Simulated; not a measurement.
## Screened interactions in MnS2 (1T sheet)

Aim: U, U′ and J for the Mn t2g shell of MnS2 (1T sheet).

Main program and level: unnamed code; non-magnetic LDA, then constrained RPA, plane waves, PAW.

## Step 1: Starting point

The cell holds 3 atoms: 1 Mn and 2 S. Cell: a = 2.984 Å, b = 2.984 Å, c = 29.382 Å, α = 90.0°, β = 90.0°, γ = 120.0°. Vacuum lies along c.

The structure was relaxed with LDA. The structure was generated from a model, not taken from a measurement. The runs that relaxed it are not among those shown. The program's search for lower electronic states was switched off, so nothing shows that the state found is the lowest. The default PAW set here is soft_2. Its files were made with PBE. The Coulomb interaction is cut off across the vacuum.

## Step 2: LDA bands and orbital weights

This step: DFT, LDA, plane waves, PAW.

input.yaml reads:

```yaml
crystal:
  lattice:
    - [0.0, 2.10986579, 2.10986579]
    - [2.10986579, -2.10986579, 0.0]
    - [16.96351674, 16.96351674, -16.96351674]
  atoms:
    - { symbol: Mn, position: [0.0, 0.0, 0.3197713847] }
    - { symbol: S, position: [0.3333333333, 0.6666666667, 0.3681045804] }
    - { symbol: S, position: [0.6666666667, 0.3333333333, 0.2714381889] }
  periodic: [true, true, false]
kpoints:
  mp_grid: { grid: [9, 9, 1] }
  band_path:
    path:
      - [0.0, 0.0, 0.0]
      - [0.5, 0.0, 0.0]
      - [0.33333333, 0.33333333, 0.0]
      - [0.0, 0.0, 0.0]
    npoints: 10
hamiltonian:
  xc: lda
scf:
  occupations: { method: gaussian, width: 0.08 }
  n_extra_bands: 19
  max_iter: 150
  lower_state_search: "off"
output:
  eigenvalues: true
  forces: true
  stress: true
  fatbands: true
  write_density: true
  write_potential: true
  elf: true
  volumetric_format: npy
```

Launch:

```sh
$ dft run input.yaml --threads 8 --pin off --max-ram 14745MiB --backend cpu --events-out ev --progress --plain --runs-dir out
```

Numbers of over 12 decimals in the logs are rounded to 6 here.

The program printed:

```text
scf.n_extra_bands = 19 over 14 filled bands (N_el = 27.0): the run solves 33 bands
Engine: dft, aarch64-unknown-linux-gnu
Pseudopotentials: kind: paw
Pseudopotential: Mn, paw, valence charge 15, recommended cutoff 420 eV (normal), Mn.paw
Pseudopotential: S, paw, valence charge 6, recommended cutoff 420 eV (normal), S.paw
Functional definition: SPW92
  exchange = slater_x
  correlation = pw_c
Crystal: 3 atoms, lattice volume = 226.541 Å³
Basis set: ecut = 420 eV, 4311 PW (Γ)
Bands: 33, of which v1, the nominal top of the filled ones, is band 14 counted from 1 (13 counted from 0)
Symmetry: 12 space group operations
Space group: P-3m1 (ITA 164), of the structure as read, at distance tolerance 6.1e-5 Å
k-points: 12 of 81
Non-local potential: Mn, projectors of the file, l = 0: 3, l = 1: 2, l = 2: 3, l = 3: 1
Non-local potential: S, projectors of the file, l = 0: 2, l = 1: 2, l = 2: 2
PAW form: soft (Blöchl's): semilocal exchange-correlation on the pseudo side does not see the compensation charge
PAW frozen core: Mn, regenerated for the run's functional, and the local potential with it (the file was generated under x = pbe(κ = 0.804, μ = 0.219515), c = pbe(β = 0.066725))
PAW frozen core: S, regenerated for the run's functional, and the local potential with it (the file was generated under x = pbe(κ = 0.804, μ = 0.219515), c = pbe(β = 0.066725))
PAW one-centre angular grid: Mn, 590 points (default); XC on 64 Gauss nodes
PAW one-centre angular grid: S, 110 points (default); XC on 64 Gauss nodes
Initial density: superposition of atomic densities (neutral atoms: chi_scale 0, normalization atom), corrected by the library's trained network
Initial wavefunctions: pseudopotential atomic-orbital guess
Functional: x = slater, c = lda
SCF iter   1: F=—  HF=-5581.541834 eV  |F-HF|=—  |Δ(HF+E_count)|=         —  Δρ=9.46e-3  dr2=2.29e-1  ethr=1.77e-3  ⟨swp⟩=12.7  Hψ=3421  notcnv=0  defer=88
preconditioner: auto → LDOS  [insulator: Δε(μ)=0.100 eV  Ē_g=14.035 eV  σ=0.080 eV  W_gap=0.60  n_scr=16 (ndim 8)  ℏωp=10.8 eV  f_vac=0.769  D(μ)=5.53/eV (n_scr^D=18)  ε∞_Penn≈1.6  β→1.0]
SCF iter   2: F=—  HF=-5581.527533 eV  |F-HF|=—  |Δ(HF+E_count)|=   1.43e-2  Δρ=8.06e-3  dr2=9.69e-2  ethr=8.46e-4  ⟨swp⟩=2.6  Hψ=596  notcnv=0  defer=155
SCF iter   3: F=—  HF=-5581.518918 eV  |F-HF|=—  |Δ(HF+E_count)|=   8.61e-3  Δρ=4.08e-3  dr2=3.13e-2  ethr=3.59e-4  ⟨swp⟩=2.7  Hψ=347  notcnv=0  defer=155
SCF iter   4: F=—  HF=-5581.517855 eV  |F-HF|=—  |Δ(HF+E_count)|=   1.06e-3  Δρ=9.56e-4  dr2=2.95e-3  ethr=1.16e-4  ⟨swp⟩=1.8  Hψ=314  notcnv=0  defer=155
SCF iter   5: F=—  HF=-5581.519455 eV  |F-HF|=—  |Δ(HF+E_count)|=   1.60e-3  Δρ=4.84e-4  dr2=4.43e-4  ethr=1.09e-5  ⟨swp⟩=3.1  Hψ=456  notcnv=0  defer=155
SCF iter   6: F=—  HF=-5581.519682 eV  |F-HF|=—  |Δ(HF+E_count)|=   2.27e-4  Δρ=9.22e-5  dr2=4.00e-5  ethr=1.64e-6  ⟨swp⟩=3.0  Hψ=477  notcnv=0  defer=155
SCF iter   7: F=—  HF=-5581.519648 eV  |F-HF|=—  |Δ(HF+E_count)|=   3.37e-5  Δρ=5.63e-5  dr2=3.81e-6  ethr=1.48e-7  ⟨swp⟩=3.0  Hψ=520  notcnv=0  defer=155
SCF iter   8: F=—  HF=-5581.519649 eV  |F-HF|=—  |Δ(HF+E_count)|=   4.76e-7  Δρ=2.56e-5  dr2=1.76e-6  ethr=1.41e-8  ⟨swp⟩=3.2  Hψ=488  notcnv=0  defer=155
SCF iter   9: F=—  HF=-5581.519649 eV  |F-HF|=—  |Δ(HF+E_count)|=   4.58e-7  Δρ=7.11e-6  dr2=1.44e-7  ethr=6.50e-9  ⟨swp⟩=1.2  Hψ=275  notcnv=0  defer=155
SCF iter  10: F=-5581.519649 eV  HF=-5581.519649 eV  |F-HF|=2.19e-10  |Δ(HF+E_count)|=   6.22e-8  Δρ=1.10e-6  dr2=1.20e-9  ethr=3.70e-10  ⟨swp⟩=29.6  Hψ=4955  notcnv=0
SCF 1 converged in 10 iterations: F = -5581.519649 eV  dr2 = 1.20e-9
  greatest PAW one-centre occupation: 1.000 electrons in one spin orbital (limit 2), on the Mn atom at site 0 (counted from 0), in its partial waves of l = 1
NSCF: frozen V_eff on 31 k-points
WARN: The output density's exchange-correlation potential varies sharply where the density is thin. Do not read a vacuum level from v_tot or v_xc, or from such a field of the output density. On a cell that repeats whose density bears no net charge and no dipole along the vacuum's axis use v_es (v_loc + v_h of the components); under efield.dipole_correction with no amplitude use v_es + v_field, which holds any externa [...]
SCF converged after 10 iterations
Free energy (F): -5581.519649 eV
Harris-Foulkes:  -5581.519649 eV  (|F-HF|=2.19e-10)
Internal energy: -5581.498636 eV  (E = F + TS)
E sigma→0 (E₀):  -5581.509143 eV
Entropy (-TS):   -0.021014 eV (-7.005 meV/atom)
Fermi energy:    -5.348650 eV
--- Per-component energies (eV) ---
  E_band       = -698.296685
  E_kinetic    = 526.882064
  E_local      = -54797.402871  (includes V_loc(G=0)·N_el)
  E_nonlocal   = 301.865513
  E_hartree    = 26950.610775
  E_xc         = -308.424280
  E_vxc        = -324.684456  (∫ρ·V_xc dr)
  E_paw        = -2377.716889  (= ΣΔE_a)
  E_vpaw       = -306.176026  (= ΣTr[D̂ρ^β])
  E_aug_tail   = -0.000007  (compensation charges beyond the density's cutoff)
  E_ewald      = 24121.996712
  E_core_change = 0.690348  (= ΣΔE_core)
  E_smearing   = -0.021014  (= −TS)
  E_closure    = -0.000000  (closes the sum)
  Σ components = -5581.519649   (vs F -5581.519649, Δ=0.00e0)
--- Forces (eV/Å), atoms counted from 1 ---
  atom   1  Mn     0.00000000     0.00000000     0.00000000
  atom   2  S      0.00292441     0.00292441    -0.00292441
  atom   3  S     -0.00292441    -0.00292441     0.00292441
  max |Σ_I F_I| component: 0.00e0 eV/Å
--- 2D stress c σ (N/m, compression-positive) ---
        0.008220      -0.004110       0.004110
       -0.004110       0.008220       0.004110
        0.004110       0.004110       0.008220
  P = ½ c Tr σ = 0.0123 N/m
--- Band table (eV; the first three rows and the last of 12) ---
  k-point 0: bands = [... 10 lower, -6.6963, -6.6963, -6.5433, -4.6094, -4.6094, -2.2158, -2.2158, -0.6618 (-0.6632°), ... 15 higher]
  k-point 1: bands = [... 10 lower, -7.1869, -6.9186, -6.5966, -4.9795, -4.5447, -3.0181, -2.4386, -0.3921 (-0.3935°), ... 15 higher]
  k-point 2: bands = [... 10 lower, -7.4040, -7.1954, -6.7831, -5.2223, -4.6794, -3.8301, -2.7155, 0.3384 (0.3376°), ... 15 higher]
  k-point 11: bands = [... 10 lower, -8.9035, -8.9035, -5.6959, -5.3964, -5.3964, -3.5995, -3.5995, 1.0526, ... 15 higher]
  ° read free of the cell's end (the report's vacuum.weakly_bound_levels)
```

Wall time 2.5 s (8 threads of Arm Neoverse V2, shared host); peak memory 0.62 GiB.

The column dr2 measures how far the density is from self-consistency, as an energy; F and HF (Harris–Foulkes) agree once it is small.

The electronic bands at the labelled points (eV, zero at the Fermi level):

| point | band 10 | band 11 | band 12 | band 13 | band 14 | band 15 | band 16 | band 17 |
| --- | --- | --- | --- | --- | --- | --- | --- | --- |
| Γ | -2.88 | -1.35 | -1.35 | -1.19 | 0.74 | 0.74 | 3.13 | 3.13 |
| halfway | -3.45 | -2.13 | -1.86 | -1.52 | 0.11 | 0.58 | 1.54 | 2.60 |
| M | -3.79 | -2.97 | -1.92 | -1.47 | -0.17 | 0.26 | 2.57 | 2.67 |
| halfway | -4.20 | -3.46 | -3.09 | -0.77 | 0.00 | 0.12 | 1.49 | 2.50 |
| K | -4.49 | -3.55 | -3.55 | -0.35 | -0.05 | -0.05 | 1.75 | 1.75 |
| halfway | -3.32 | -3.31 | -1.99 | -1.05 | 0.06 | 0.27 | 1.43 | 2.24 |
| Γ | -2.88 | -1.35 | -1.35 | -1.19 | 0.74 | 0.74 | 3.13 | 3.13 |

Of the projections kept (Mn 3d, S 3p), the largest for each band there; the rest of the weight can lie on other orbitals:

| point | band 10 | band 11 | band 12 | band 13 | band 14 | band 15 | band 16 | band 17 |
| --- | --- | --- | --- | --- | --- | --- | --- | --- |
| Γ | S 3p 0.99 | Mn 3d 0.98 | Mn 3d 0.98 | Mn 3d 0.75 | S 3p 0.99 | S 3p 0.99 | S 3p 0.72 | S 3p 0.72 |
| M | Mn 3d 0.60 | S 3p 0.95 | Mn 3d 0.76 | S 3p 0.97 | Mn 3d 1.00 | Mn 3d 0.87 | S 3p 0.60 | Mn 3d 0.45 |
| K | S 3p 0.97 | S 3p 0.59 | S 3p 0.59 | Mn 3d 0.87 | Mn 3d 0.76 | Mn 3d 0.76 | Mn 3d 0.52 | Mn 3d 0.52 |
| Γ | S 3p 0.99 | Mn 3d 0.98 | Mn 3d 0.98 | Mn 3d 0.75 | S 3p 0.99 | S 3p 0.99 | S 3p 0.72 | S 3p 0.72 |

Electrostatic potential energy in the ca plane at fractional y = 0.000, with atoms of Mn within 0.2 Å of it. With pseudopotentials it is smooth inside the atoms' cores, unlike the true potential.

Ten even steps from '0' (-44 eV) to '9' (0 eV), each cell a mean:
```
99999999999999999999983000389999999999999999
99999999999999999999886213688999999999999999
99999999999999999998778777877899999999999999
99999999999999999987668888866789999999999999
99999999999999999987678888876789999999999999
99999999999999999998887545788899999999999999
99999999999999999999884000489999999999999999
99999999999999999999972000289999999999999999
```
Columns run along c (16.0 Å, from fractional 0.02 to 0.57 of the cell; values clipped at the 3rd and 97th percentile), rows up along a (3.0 Å). Atoms in or near the plane, at fractional coordinates: Mn at (0.32, 0.00).

Valence density in the ca plane at fractional y = 0.000, with atoms of Mn within 0.2 Å of it. It is the smooth field of the valence electrons, not physical close to the nuclei.

Ten steps, logarithmic in the rise over the least value, from '0' (0 e/Å³) to '9' (23 e/Å³), each cell a mean:
```
00000000000000000000114797411000000000000000
00000000000000000001122454221100000000000000
00000000000000000012222222222210000000000000
00000000000000000012222111222210000000000000
00000000000000000012222111222210000000000000
00000000000000000011222333222110000000000000
00000000000000000001123676321100000000000000
00000000000000000000115898411000000000000000
```
Columns run along c (16.0 Å, from fractional 0.02 to 0.57 of the cell), rows up along a (3.0 Å). Atoms in or near the plane, at fractional coordinates: Mn at (0.32, 0.00).

## Step 3: Constrained RPA: Mn t2g + anion p, bands v8 to c1, 6×6×1 mesh, medium accuracy

Constrained RPA screens the interaction with every transition except those inside the target bands, which a later many-body model would treat itself.

This step: constrained RPA on LDA, plane waves, PAW.

input.yaml, the sections that differ from step 2:

```yaml
kpoints:
  mp_grid: { grid: [9, 9, 1] }
output:
  crpa:
    kmesh: [6, 6, 1]
    target_bands: [v8, c1]
    projections:
      - { species: Mn, l: d, shell: 3, orbitals: [dxz, dyz, dxy] }
      - { species: S, l: p, shell: 3 }
  local_orbitals:
    kmesh: [12, 12, 1]
    orbitals:
      - { species: Mn, l: d, shell: 3, orbitals: [dxz, dyz, dxy] }
      - { species: S, l: p, shell: 3 }
    window: { bands: [v8, c1] }
    seedname: lo
# crystal, hamiltonian, scf: as in step 2
```

The program printed:

```text
[...]
Crystal: 3 atoms, lattice volume = 226.541 Å³
Basis set: ecut = 420 eV, 4311 PW (Γ)
Bands: 33, of which v1, the nominal top of the filled ones, is band 14 counted from 1 (13 counted from 0)
Symmetry: 12 space group operations
[...]
k-points: 12 of 81
[...]
SCF iter   1: F=—  HF=-5581.541805 eV  |F-HF|=—  |Δ(HF+E_count)|=         —  Δρ=9.46e-3  dr2=2.29e-1  ethr=1.77e-3  ⟨swp⟩=12.7  Hψ=3421  notcnv=0  defer=88
[...]
SCF iter  10: F=-5581.519649 eV  HF=-5581.519649 eV  |F-HF|=2.00e-10  |Δ(HF+E_count)|=   6.08e-8  Δρ=8.97e-7  dr2=8.14e-10  ethr=3.70e-10  ⟨swp⟩=18.8  Hψ=3475  notcnv=0
SCF 1 converged in 10 iterations: F = -5581.519649 eV  dr2 = 8.14e-10
[...]
NSCF: frozen V_eff on 22 k-points
[...]
cRPA screening: q 1/36
cRPA screening: q 2/36
cRPA screening: q 6/36 (q-point 3)
cRPA screening: q 10/36 (q-point 4)
cRPA screening: q 12/36 (q-point 8)
cRPA screening: q 14/36 (q-point 9)
cRPA screening: q 18/36 (q-point 10)
cRPA screening: q 22/36 (q-point 11)
cRPA screening: q 26/36 (q-point 12)
cRPA screening: q 28/36 (q-point 15)
cRPA screening: q 30/36 (q-point 16)
cRPA screening: q 34/36 (q-point 17)
cRPA screening: q 36/36 (q-point 22)
SCF converged after 10 iterations
Free energy (F): -5581.519649 eV
[...]
Internal energy: -5581.498636 eV  (E = F + TS)
E sigma→0 (E₀):  -5581.509143 eV
Entropy (-TS):   -0.021014 eV (-7.005 meV/atom)
Fermi energy:    -5.348651 eV
[...]
--- Band table (eV; the first three rows and the last of 12) ---
  k-point 0: bands = [... 10 lower, -6.6963, -6.6963, -6.5433, -4.6094, -4.6094, -2.2158, -2.2158, -0.6618, ... 15 higher]
  k-point 1: bands = [... 10 lower, -7.1869, -6.9186, -6.5966, -4.9795, -4.5447, -3.0181, -2.4386, -0.3921, ... 15 higher]
  k-point 2: bands = [... 10 lower, -7.4040, -7.1954, -6.7831, -5.2223, -4.6794, -3.8301, -2.7155, 0.3384, ... 15 higher]
  k-point 11: bands = [... 10 lower, -8.9035, -8.9035, -5.6959, -5.3964, -5.3964, -3.5995, -3.5995, 1.0526, ... 15 higher]
  the weakly bound empty levels are not read free of the cell's end (no_gap_told)
--- cRPA (band scheme, projected local orbitals): target bands 7..15 (1-based), 9 Wannier function(s), 6×6×1 mesh, 30 bands' worth read of 35 solved, ecut_chi 136.0 eV, v(q+G=0) probe_charge, pair densities all_electron ---
  χ-basis size per q: N_G = 791..827
  window electrons = 15.0000, filled by tetrahedron_uncorrected; constrained ε̄⁻¹(q = 0, 0) head = 0.578867; min gauge Gram eig = 0.2599
  Kanamori averages over each shell's own Wannier functions (sites counted from 0, functions from 1):
  Each shell's averages of U are screened by what lies outside the whole window alone: parameters of one model of all the shells.
    Site 0, 3D, 3 of 5 d orbitals (Wannier functions 1, 2, 3; wannier90's mr 2, 3, 5):
      screened: U = 4.1946 eV, U' = 3.0826 eV, J = 0.5469 eV
      screened, to within: U = 8.7e-3 eV, U' = 8.7e-3 eV, J = 9.7e-4 eV
      bare: V = 19.9990 eV, V' = 18.5346 eV, J = 0.7231 eV
    Site 1, 3P, 3 of 3 p orbitals (Wannier functions 4, 5, 6; wannier90's mr 1, 2, 3):
      screened: U = 3.6662 eV, U' = 2.7999 eV, J = 0.3333 eV
      screened, to within: U = 6.8e-3 eV, U' = 6.8e-3 eV, J = 7.6e-4 eV
      bare: V = 11.6693 eV, V' = 9.9864 eV, J = 0.5510 eV
    Site 2, 3P, 3 of 3 p orbitals (Wannier functions 7, 8, 9; wannier90's mr 1, 2, 3):
      screened: U = 3.6662 eV, U' = 2.7999 eV, J = 0.3333 eV
      screened, to within: U = 6.8e-3 eV, U' = 6.8e-3 eV, J = 7.6e-4 eV
      bare: V = 11.6693 eV, V' = 9.9864 eV, J = 0.5510 eV
  Hermiticity witness max|P − P†| over intra, direct and exchange elements: 1.24e-14 eV (screened), 8.88e-16 eV (bare)
  Reality witness max|Im| over intra, direct and exchange elements: 3.42e-12 eV (screened), 1.22e-11 eV (bare)
```

It took 2.1 min on 8 threads; peak memory 2.3 GiB.

Numbers from this step:

```yaml
u: 4.195 eV
u_prime_inter_orbital: 3.083 eV
j: 0.5469 eV
bare_v: 20.00 eV
bare_j: 0.7231 eV
stated_bound_on_u: 0.008632 eV
u_over_bare_v: 0.2097
electrons_in_the_window: 15.00
head_of_the_constrained_inverse_dielectric_matrix: 0.5789
least_eigenvalue_of_the_projection_s_overlap: 0.2599
target_functions: 9
bands_in_the_sums: 30
r_m_s_miss_of_the_model_bands: 0.002919 eV
width_of_the_target_bands: 8.334 eV
weight_of_the_projected_orbitals_in_the_window: 0.9535
```

On the Mn t2g shell, screening brings the on-site interaction from 20.0 eV down to U = 4.19 eV.

Kanamori averages over each shell's functions. Crpa shells, by row:

| site | element | shell | orbitals | U (eV) | U' (eV) | J (eV) | bare V (eV) | bare V' (eV) | bare J (eV) | bound on U (eV) |
| --- | --- | --- | --- | --- | --- | --- | --- | --- | --- | --- |
| 1 | Mn | 3D | 3 | 4.195 | 3.083 | 0.5469 | 20 | 18.53 | 0.7231 | 0.008632 |
| 2 | S | 3P | 3 | 3.666 | 2.8 | 0.3333 | 11.67 | 9.986 | 0.551 | 0.006777 |
| 3 | S | 3P | 3 | 3.666 | 2.8 | 0.3333 | 11.67 | 9.986 | 0.551 | 0.006777 |

Projected local orbitals of the target window. The electronic bands at the labelled points (eV, zero at the Fermi level; # counts the bands kept):

| point | #4 | #5 | #6 | #7 | #8 | #9 |
| --- | --- | --- | --- | --- | --- | --- |
| Γ | -2.88 | -1.35 | -1.35 | -1.19 | 0.74 | 0.74 |
| halfway | -3.45 | -2.13 | -1.86 | -1.52 | 0.11 | 0.58 |
| M | -3.79 | -2.97 | -1.92 | -1.47 | -0.17 | 0.26 |
| halfway | -4.20 | -3.46 | -3.09 | -0.77 | 0.00 | 0.12 |
| K | -4.49 | -3.55 | -3.55 | -0.35 | -0.05 | -0.05 |
| halfway | -3.32 | -3.31 | -1.99 | -1.05 | 0.06 | 0.27 |
| Γ | -2.88 | -1.35 | -1.35 | -1.19 | 0.74 | 0.74 |

The same for Kohn-Sham, solved directly:

| point | #4 | #5 | #6 | #7 | #8 | #9 |
| --- | --- | --- | --- | --- | --- | --- |
| Γ | -2.88 | -1.35 | -1.35 | -1.19 | 0.74 | 0.74 |
| M | -3.79 | -2.97 | -1.92 | -1.47 | -0.17 | 0.26 |
| K | -4.49 | -3.55 | -3.55 | -0.35 | -0.05 | -0.05 |
| Γ | -2.88 | -1.35 | -1.35 | -1.19 | 0.74 | 0.74 |

The first set of electronic bands as a text plot (rows in eV):

```
    0.6 |***********                                     ********
    0.3 |   ******  ****************           **************
   -0.1 |         **    ******************************
   -0.4 |                            **********
   -0.8 |                         ***          *****
   -1.1 |*****                 ***                  *************
   -1.5 |***********    *******                              ****
   -1.8 |   ******************                        *******
   -2.1 |     ******          *                     **
   -2.5 |   ****    **         *                  **     *******
   -2.8 |***          ************             ***    ***       *
   -3.2 |       **                ****       **     **
   -3.5 |*****************         **********     **     ********
   -3.9 |                 ********           *******  ***    ***
   -4.2 |   **    **      ************       *****         **
   -4.6 |     **      ****         ** *******  *******   **
   -4.9 |       **  **               *       **       ***
   -5.3 |         ****                **          ****
   -5.6 |         ******                *  **     *******
   -6.0 |       **      **         ***************       **
   -6.3 |   ****      **  *********     *  ****            **
   -6.7 |***                         ***                     ****
   -7.0 |               **         **
   -7.4 |                 *********
         Γ                   M           K                      Γ
```

Onsite levels, by row:

| orbital | level less Fermi level (eV) |
| --- | --- |
| Mn1 dxz | -1.414 |
| Mn1 dyz | -1.414 |
| Mn1 dxy | -1.414 |
| S2 pz | -3.614 |
| S2 px | -3.614 |
| S2 py | -3.614 |
| S3 pz | -3.614 |
| S3 px | -3.614 |
| S3 py | -3.614 |

Largest distinct elements between sites. Hoppings, by row:

| from | to | cell | distance (Å) | t (eV) |
| --- | --- | --- | --- | --- |
| Mn1 dyz | S2 py | -1 -1 0 | 2.233 | 0.893 |
| S3 py | S2 py | 1 -1 0 | 4.465 | 0.7696 |
| S2 pz | S2 px | -1 -1 0 | 2.984 | 0.508 |
| Mn1 dxy | Mn1 dxy | 0 -1 0 | 2.984 | -0.4495 |
| S3 px | S3 px | -1 -1 0 | 2.984 | 0.4248 |
| S3 px | S2 px | 0 0 0 | 3.322 | 0.4074 |
| S2 py | S2 px | 0 1 0 | 2.984 | -0.2713 |
| S2 py | S2 py | 1 1 0 | 2.984 | -0.128 |
| Mn1 dyz | Mn1 dyz | 0 -1 0 | 2.984 | 0.1205 |
| Mn1 dxz | Mn1 dyz | 0 1 0 | 2.984 | -0.1195 |
| S2 py | Mn1 dxz | 1 2 0 | 3.727 | 0.1083 |
| S2 py | S2 pz | 1 1 0 | 2.984 | 0.0941 |

(Continued in part 2 of 2.)

[Paths, hosts, dates, memory and timing lines, banners, echoed tables and standing remarks are left out of the program output.]

[Logs are printed without paths, hosts, clocks, repeated set-up lines and the standing remarks that a program may print on its own settings, such as how far it seeks lower states.]

[Runs of the session that timed out or met a known fault of the program may be left out.]

[Hosts, paths, dates, database ids (printed as entryN), source tags and the programs' standing remarks are cut or masked in the printed files.]
